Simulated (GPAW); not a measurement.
# 1T-IrS2 monolayer: work function by functional and basis

Wanted: work functions and dipole of 1T-IrS2 monolayer, with the cost of each level.

Method: GPAW, PAW setups; layer in a repeated cell with vacuum, relaxation of atoms and in-plane cell, in the first sound run; inputs show where later runs differ, in GPAW 26.7.0.

This is a report of a sequence of runs, with most program output left out.

**1. Set-up**

The cell holds 3 atoms: 2 S and 1 Ir. Its edges and angles: a = 3.352 Å, b = 3.352 Å, c = 20.628 Å, α = 90.0°, β = 90.0°, γ = 120.0°. Vacuum lies along c.

**2. Relaxation**

The atoms are relaxed first, since the surface dipole, and with it the work function, follows the positions of the outer layers.

Input file run.py:

```python
import json
import numpy as np
from ase import Atoms
from ase.filters import FrechetCellFilter
from ase.optimize import BFGS
from gpaw import GPAW, PW

slab = Atoms(
    ['S', 'Ir', 'S'],
    positions=[
        [1.67585, 0.96755, 9.00000],
        [0.00000, 0.00000, 10.31388],
        [-0.00000, 1.93511, 11.62776]],
    cell=[[3.35171, 0.0, 0.0], [-1.67585, 2.90266, 0.0], [0.0, 0.0, 20.6278]],
    pbc=[True, True, True])

slab.calc = GPAW(mode=PW(600), xc='PBE', kpts={'size': (9, 9, 1), 'gamma': True},
                 occupations={'name': 'fermi-dirac', 'width': 0.05}, nbands='160%',
                 convergence={'density': 1e-05}, maxiter=200,
                 symmetry={'tolerance': 1e-3}, txt='slab.txt')
result = {}
# The in-plane cell is free; stress needs a cell that repeats along all three vectors
path = []
opt = BFGS(FrechetCellFilter(slab, mask=[1, 1, 0, 0, 0, 1]), maxstep=0.2)
opt.attach(lambda: path.append((slab.get_potential_energy(), slab.positions.tolist(), slab.get_forces().tolist())))
result['relaxed'] = bool(opt.run(fmax=0.02, steps=45))
result['path'] = path
result['cell'] = slab.cell.tolist()
print('in-plane lattice', slab.cell.cellpar().round(4)[[0, 1, 5]])
energy = slab.get_potential_energy()
fermi = slab.calc.get_fermi_level()
v = slab.calc.get_electrostatic_potential().mean((0, 1)) - fermi
n = slab.calc.get_pseudo_density().mean((0, 1))
L = slab.cell[2, 2]
z = np.arange(len(v)) * L / len(v)
low, high = slab.positions[:, 2].min(), slab.positions[:, 2].max()
below, above = np.interp([low - 6.8, high + 6.8], z, v)
slopes = [np.interp(x, z, np.gradient(v, z)) for x in (low - 6.8, high + 6.8)]
eps = np.array([[slab.calc.get_eigenvalues(k, s) for k in range(len(slab.calc.get_ibz_k_points()))]
                for s in range(slab.calc.get_number_of_spins())]) - fermi
top, bottom = eps[eps < 0].max(), eps[eps > 0].min()
dipole = slab.get_dipole_moment()[2]
print(f'energy {energy:.4f} eV, Fermi level {fermi:.4f} eV, dipole {dipole:.5f} e A')
print(f'potential 6.8 A off the faces, from the Fermi level: lower {below:.4f} eV, upper {above:.4f} eV')
print(f'slope of the potential there: lower {slopes[0]:.5f}, upper {slopes[1]:.5f} eV/A')
print(f'nearest levels on the mesh: {top:.4f} and {bottom:.4f} eV')
print('magnetic moment', round(slab.get_magnetic_moment(), 3))
result.update(energy=energy, fermi=fermi, dipole=dipole, below=below, above=above, slopes=slopes, edges=[top, bottom],
              z=z.tolist(), v=v.tolist(), n=n.tolist(), positions=slab.positions.tolist(),
              forces=slab.get_forces(apply_constraint=False).tolist(), moments=slab.get_magnetic_moments().tolist())
json.dump(result, open('result.json', 'w'))
```

The run is started by

```console
> OMP_NUM_THREADS=1 OPENBLAS_NUM_THREADS=1 python run.py
```

Run time: 4.8 min. Hardware: 1 thread of Arm Neoverse V1, shared host; peak memory 0.34 GiB.

This step gave:

```
dipole along the normal                    : -3.45e-4 e·Å
levels nearest the Fermi level on the mesh : -0.03170, 0.1061 eV from the Fermi level
```

The electrostatic potential energy of an electron (without an applied field's), less the Fermi level, planar mean by z:

| z (Å) | electrostatic potential energy of an electron (without an applied field's), less the Fermi level, planar mean (eV) |
| --- | --- |
| 0 | 5.87 |
| 1 | 5.87 |
| 2 | 5.87 |
| 3 | 5.87 |
| 4 | 5.87 |
| 5 | 5.86 |
| 6 | 5.86 |
| 7 | 5.81 |
| 8 | 4.61 |
| 9 | -13.0 |
| 10 | -13.4 |
| 11 | -9.16 |
| 12 | -2.55 |
| 13 | 5.48 |
| 14 | 5.85 |
| 15 | 5.87 |
| 16 | 5.87 |
| 17 | 5.87 |
| 18 | 5.87 |
| 19 | 5.87 |
| 20 | 5.87 |

Pseudo valence density, planar mean against z:

z (Å), pseudo valence density, planar mean (e/Å³) and a bar:
```
      6.0       0.00 
      6.5       0.00 
      7.0       0.00 
      7.5       0.01 
      8.0       0.07 ##
      8.5       0.25 ######
      9.0       0.36 #########
      9.5       0.55 #############
     10.0       1.01 ########################
     10.5       1.25 ##############################
     11.0       0.60 ##############
     11.5       0.37 #########
     12.0       0.30 #######
     12.5       0.10 ##
     13.0       0.02 #
     13.5       0.00 
     14.0       0.00 
     14.5       0.00 
     15.0       0.00
```

The relaxation lowered the energy of the cell by 0.293 eV (energies extrapolated to zero smearing; the optimiser's log prints free energies). The largest force left on a free atom is 0.0029 eV/Å.

**3. The slab's potential**

With the geometry fixed, the planar mean of the potential gives the vacuum level on each side.

This step: GPAW, PAW setups; slab in vacuum (GPAW 26.7.0).

The cell differs from the one that the last finished run ended in (c 20.628 → 20.388 Å).

run.py: that of step 2 with these lines changed.

```diff
@@ -3,4 +3,2 @@
 from ase import Atoms
-from ase.filters import FrechetCellFilter
-from ase.optimize import BFGS
 from gpaw import GPAW, PW
@@ -10,21 +8,14 @@
     positions=[
-        [1.67585, 0.96755, 9.00000],
-        [0.00000, 0.00000, 10.31388],
-        [-0.00000, 1.93511, 11.62776]],
-    cell=[[3.35171, 0.0, 0.0], [-1.67585, 2.90266, 0.0], [0.0, 0.0, 20.6278]],
-    pbc=[True, True, True])
+        [1.78125, 1.02840, 9.00000],
+        [0.00000, 0.00000, 10.19387],
+        [-0.00000, 2.05681, 11.38774]],
+    cell=[[3.56251, -0.0, 0.0], [-1.78125, 3.08522, 0.0], [0.0, 0.0, 20.3877]],
+    pbc=[True, True, False])
 
-slab.calc = GPAW(mode=PW(600), xc='PBE', kpts={'size': (9, 9, 1), 'gamma': True},
+slab.calc = GPAW(mode=PW(400), xc='PBE', kpts={'size': (9, 9, 1), 'gamma': True},
                  occupations={'name': 'fermi-dirac', 'width': 0.05}, nbands='160%',
                  convergence={'density': 1e-05}, maxiter=200,
+                 poissonsolver={'dipolelayer': 'xy'},
                  symmetry={'tolerance': 1e-3}, txt='slab.txt')
 result = {}
-# The in-plane cell is free; stress needs a cell that repeats along all three vectors
-path = []
-opt = BFGS(FrechetCellFilter(slab, mask=[1, 1, 0, 0, 0, 1]), maxstep=0.2)
-opt.attach(lambda: path.append((slab.get_potential_energy(), slab.positions.tolist(), slab.get_forces().tolist())))
-result['relaxed'] = bool(opt.run(fmax=0.02, steps=45))
-result['path'] = path
-result['cell'] = slab.cell.tolist()
-print('in-plane lattice', slab.cell.cellpar().round(4)[[0, 1, 5]])
 energy = slab.get_potential_energy()
```

Run time: 29 s. Hardware: 1 thread; peak memory 0.19 GiB.

This step gave:

| Quantity | Value |
| --- | --- |
| dipole along the normal | 4.52e-4 e·Å |
| levels nearest the Fermi level on the mesh | -0.03166, 0.1061 eV from the Fermi level |
| upper work function | 5.865 eV |
| lower work function | 5.872 eV |

Electrostatic potential energy of an electron (without an applied field's), less the Fermi level, planar mean against z:

| z (Å) | electrostatic potential energy of an electron (without an applied field's), less the Fermi level, planar mean (eV) |
| --- | --- |
| 0 | 5.87 |
| 1 | 5.87 |
| 2 | 5.87 |
| 3 | 5.87 |
| 4 | 5.87 |
| 5 | 5.87 |
| 6 | 5.87 |
| 7 | 5.79 |
| 8 | 4.03 |
| 9 | -14.6 |
| 10 | -15.4 |
| 11 | -10.0 |
| 12 | -0.0846 |
| 13 | 5.59 |
| 14 | 5.85 |
| 15 | 5.86 |
| 16 | 5.86 |
| 17 | 5.86 |
| 18 | 5.86 |
| 19 | 5.86 |
| 20 | 5.87 |

Pseudo valence density, planar mean against z:

z (Å), pseudo valence density, planar mean (e/Å³) and a bar:
```
      5.5       0.00 
      6.0       0.00 
      6.5       0.00 
      7.0       0.00 
      7.5       0.02 #
      8.0       0.10 ##
      8.5       0.30 #######
      9.0       0.38 #########
      9.5       0.60 ###############
     10.0       1.22 ##############################
     10.5       1.03 #########################
     11.0       0.56 ##############
     11.5       0.35 #########
     12.0       0.25 ######
     12.5       0.07 ##
     13.0       0.01 
     13.5       0.00 
     14.0       0.00 
     14.5       0.00 
     15.0       0.00
```

The potential is flat to 3.6e-5 eV/Å where it is read, so the vacuum is wide enough.

**4. Self-consistent run: xc = "RPBE"**

The same geometry under RPBE, to see how far the functional moves the levels against the vacuum.

run.py: that of step 3 with these lines changed.

```diff
@@ -14,3 +14,3 @@
 
-slab.calc = GPAW(mode=PW(400), xc='PBE', kpts={'size': (9, 9, 1), 'gamma': True},
+slab.calc = GPAW(mode=PW(400), xc='RPBE', kpts={'size': (9, 9, 1), 'gamma': True},
                  occupations={'name': 'fermi-dirac', 'width': 0.05}, nbands='160%',
```

Run time: 29 s. Hardware: 1 thread; peak memory 0.19 GiB.

Numbers from this step:

```
levels nearest the Fermi level on the mesh : -0.03240, 0.1071 eV from the Fermi level
upper work function                        : 5.792 eV
lower work function                        : 5.798 eV
```

The electrostatic potential energy of an electron (without an applied field's), less the Fermi level, planar mean by z:

| z (Å) | electrostatic potential energy of an electron (without an applied field's), less the Fermi level, planar mean (eV) |
| --- | --- |
| 0.0 | 5.80 |
| 0.5 | 5.80 |
| 1.0 | 5.80 |
| 1.5 | 5.80 |
| 2.0 | 5.80 |
| 2.5 | 5.80 |
| 3.0 | 5.80 |
| 3.5 | 5.80 |
| 4.0 | 5.80 |
| 4.5 | 5.80 |
| 5.0 | 5.80 |
| 5.5 | 5.80 |
| 6.0 | 5.79 |
| 6.5 | 5.78 |
| 7.0 | 5.71 |
| 7.5 | 5.41 |
| 8.0 | 3.95 |
| 8.5 | -2.41 |
| 9.0 | -14.7 |
| 9.5 | -9.36 |
| 10.0 | -15.5 |
| 10.5 | -13.6 |
| 11.0 | -10.1 |
| 11.5 | -13.2 |
| 12.0 | -0.157 |
| 12.5 | 4.49 |
| 13.0 | 5.51 |
| 13.5 | 5.73 |
| 14.0 | 5.78 |
| 14.5 | 5.79 |
| 15.0 | 5.79 |
| 15.5 | 5.79 |
| 16.0 | 5.79 |
| 16.5 | 5.79 |
| 17.0 | 5.79 |
| 17.5 | 5.79 |
| 18.0 | 5.79 |
| 18.5 | 5.79 |
| 19.0 | 5.79 |
| 19.5 | 5.79 |
| 20.0 | 5.79 |

The pseudo valence density, planar mean by z:

| z (Å) | pseudo valence density, planar mean (e/Å³) |
| --- | --- |
| 5.5 | 4.9e-5 |
| 6.0 | 2.2e-4 |
| 6.5 | 9.8e-4 |
| 7.0 | 0.00429 |
| 7.5 | 0.0216 |
| 8.0 | 0.0999 |
| 8.5 | 0.298 |
| 9.0 | 0.381 |
| 9.5 | 0.600 |
| 10.0 | 1.22 |
| 10.5 | 1.03 |
| 11.0 | 0.557 |
| 11.5 | 0.352 |
| 12.0 | 0.249 |
| 12.5 | 0.0709 |
| 13.0 | 0.0148 |
| 13.5 | 0.00318 |
| 14.0 | 6.8e-4 |
| 14.5 | 1.6e-4 |
| 15.0 | 3.7e-5 |

Force by atom:

| atom | x (eV/Å) | y (eV/Å) | z (eV/Å) | size |
| --- | --- | --- | --- | --- |
| S1 | 0.000 | 0.000 | -0.234 | 0.234 |
| Ir2 | 0.000 | 0.000 | 0.000 | 0.000 |
| S3 | 0.000 | 0.000 | 0.234 | 0.234 |

The upper face's work function is 5.792 eV, against 5.865 eV in the first plane-wave PBE run at this geometry.

**5. Self-consistent run: xc = "LDA"**

The same geometry under LDA, to see how far the functional moves the levels against the vacuum.

run.py: that of step 4 with these lines changed.

```diff
@@ -14,3 +14,3 @@
 
-slab.calc = GPAW(mode=PW(400), xc='RPBE', kpts={'size': (9, 9, 1), 'gamma': True},
+slab.calc = GPAW(mode=PW(400), xc='LDA', kpts={'size': (9, 9, 1), 'gamma': True},
                  occupations={'name': 'fermi-dirac', 'width': 0.05}, nbands='160%',
```

Run time: 26 s. Hardware: 1 thread; peak memory 0.18 GiB.

Numbers from this step:

```
dipole along the normal                    : 4.51e-4 e·Å
levels nearest the Fermi level on the mesh : -0.03024, 0.1052 eV from the Fermi level
upper work function                        : 6.066 eV
lower work function                        : 6.073 eV
```

Electrostatic potential energy of an electron (without an applied field's), less the Fermi level, planar mean against z:

| z (Å) | electrostatic potential energy of an electron (without an applied field's), less the Fermi level, planar mean (eV) |
| --- | --- |
| 0.0 | 6.07 |
| 0.5 | 6.07 |
| 1.0 | 6.07 |
| 1.5 | 6.07 |
| 2.0 | 6.07 |
| 2.5 | 6.07 |
| 3.0 | 6.07 |
| 3.5 | 6.07 |
| 4.0 | 6.07 |
| 4.5 | 6.07 |
| 5.0 | 6.07 |
| 5.5 | 6.07 |
| 6.0 | 6.07 |
| 6.5 | 6.06 |
| 7.0 | 5.99 |
| 7.5 | 5.69 |
| 8.0 | 4.21 |
| 8.5 | -2.15 |
| 9.0 | -14.4 |
| 9.5 | -9.04 |
| 10.0 | -15.2 |
| 10.5 | -13.3 |
| 11.0 | -9.78 |
| 11.5 | -12.9 |
| 12.0 | 0.0976 |
| 12.5 | 4.76 |
| 13.0 | 5.79 |
| 13.5 | 6.01 |
| 14.0 | 6.05 |
| 14.5 | 6.06 |
| 15.0 | 6.07 |
| 15.5 | 6.07 |
| 16.0 | 6.07 |
| 16.5 | 6.07 |
| 17.0 | 6.07 |
| 17.5 | 6.07 |
| 18.0 | 6.07 |
| 18.5 | 6.07 |
| 19.0 | 6.07 |
| 19.5 | 6.07 |
| 20.0 | 6.07 |

The upper face's work function is 6.066 eV, against 5.865 eV in the first plane-wave PBE run at this geometry.

**6. OptPBE vdW: xc = "optPBE-vdW"**

The same geometry under optPBE-vdW, to see how far the functional moves the levels against the vacuum (the van der Waals functionals take revPBE setups).

run.py: that of step 5 with these lines changed.

```diff
@@ -14,3 +14,3 @@
 
-slab.calc = GPAW(mode=PW(400), xc='LDA', kpts={'size': (9, 9, 1), 'gamma': True},
+slab.calc = GPAW(mode=PW(400), xc='optPBE-vdW', kpts={'size': (9, 9, 1), 'gamma': True},
                  occupations={'name': 'fermi-dirac', 'width': 0.05}, nbands='160%',
```

Elapsed: 39 s, on 1 thread; peak memory 0.35 GiB.

This step gave:

```
dipole along the normal                    : 4.52e-4 e·Å
levels nearest the Fermi level on the mesh : -0.03037, 0.09886 eV from the Fermi level
upper work function                        : 6.109 eV
lower work function                        : 6.115 eV
```

The upper face's work function is 6.109 eV, against 5.865 eV in the first plane-wave PBE run at this geometry.

**7. Self-consistent run: xc = "vdW-DF2"**

The same geometry under vdW-DF2, to see how far the functional moves the levels against the vacuum (the van der Waals functionals take revPBE setups).

run.py: that of step 6 with these lines changed.

```diff
@@ -14,3 +14,3 @@
 
-slab.calc = GPAW(mode=PW(400), xc='optPBE-vdW', kpts={'size': (9, 9, 1), 'gamma': True},
+slab.calc = GPAW(mode=PW(400), xc='vdW-DF2', kpts={'size': (9, 9, 1), 'gamma': True},
                  occupations={'name': 'fermi-dirac', 'width': 0.05}, nbands='160%',
```

Run time: 37 s. Hardware: 1 thread; peak memory 0.35 GiB.

Numbers from this step:

| Property | Result |
| --- | --- |
| levels nearest the Fermi level on the mesh | -0.02479, 0.08577 eV from the Fermi level |
| upper work function | 6.256 eV |
| lower work function | 6.263 eV |

The upper face's work function is 6.256 eV, against 5.865 eV in the first plane-wave PBE run at this geometry.

**8. Self-consistent run: xc = "revPBE"**

The same geometry under revPBE, to see how far the functional moves the levels against the vacuum.

run.py: that of step 7 with these lines changed.

```diff
@@ -14,3 +14,3 @@
 
-slab.calc = GPAW(mode=PW(400), xc='vdW-DF2', kpts={'size': (9, 9, 1), 'gamma': True},
+slab.calc = GPAW(mode=PW(400), xc='revPBE', kpts={'size': (9, 9, 1), 'gamma': True},
                  occupations={'name': 'fermi-dirac', 'width': 0.05}, nbands='160%',
```

Run time: 29 s. Hardware: 1 thread; peak memory 0.19 GiB.

This step gave:

```yaml
levels_nearest_the_fermi_level_on_the_mesh: -0.03274, 0.1078 eV from the Fermi level
upper_work_function: 5.783 eV
lower_work_function: 5.789 eV
```

Electrostatic potential energy of an electron (without an applied field's), less the Fermi level, planar mean against z:

| z (Å) | electrostatic potential energy of an electron (without an applied field's), less the Fermi level, planar mean (eV) |
| --- | --- |
| 0 | 5.79 |
| 1 | 5.79 |
| 2 | 5.79 |
| 3 | 5.79 |
| 4 | 5.79 |
| 5 | 5.79 |
| 6 | 5.78 |
| 7 | 5.71 |
| 8 | 3.96 |
| 9 | -14.7 |
| 10 | -15.5 |
| 11 | -10.1 |
| 12 | -0.142 |
| 13 | 5.51 |
| 14 | 5.77 |
| 15 | 5.78 |
| 16 | 5.78 |
| 17 | 5.78 |
| 18 | 5.78 |
| 19 | 5.78 |
| 20 | 5.78 |

The upper face's work function is 5.783 eV, against 5.865 eV in the first plane-wave PBE run at this geometry.

**9. Real-space grid: mode = "fd"**

A real-space grid is a second complete basis, so it checks the plane-wave result.

run.py: that of step 8 with these lines changed.

```diff
@@ -3,3 +3,3 @@
 from ase import Atoms
-from gpaw import GPAW, PW
+from gpaw import GPAW
 
@@ -14,3 +14,3 @@
 
-slab.calc = GPAW(mode=PW(400), xc='revPBE', kpts={'size': (9, 9, 1), 'gamma': True},
+slab.calc = GPAW(mode='fd', h=0.18, xc='PBE', kpts={'size': (9, 9, 1), 'gamma': True},
                  occupations={'name': 'fermi-dirac', 'width': 0.05}, nbands='160%',
```

Elapsed: 74 s, on 1 thread; peak memory 0.37 GiB.

This step gave:

* dipole along the normal: 4.43e-4 e·Å
* levels nearest the Fermi level on the mesh: -0.03141, 0.1058 eV from the Fermi level
* upper work function: 5.864 eV
* lower work function: 5.870 eV

(Part 1 of 2 ends here.)

[Logs are printed without paths, hosts, clocks, repeated set-up lines and the standing remarks that a program may print on its own settings, such as how far it seeks lower states.]

[Hosts, paths, dates, database ids (printed as entryN), source tags and the programs' standing remarks are cut or masked in the printed files.]
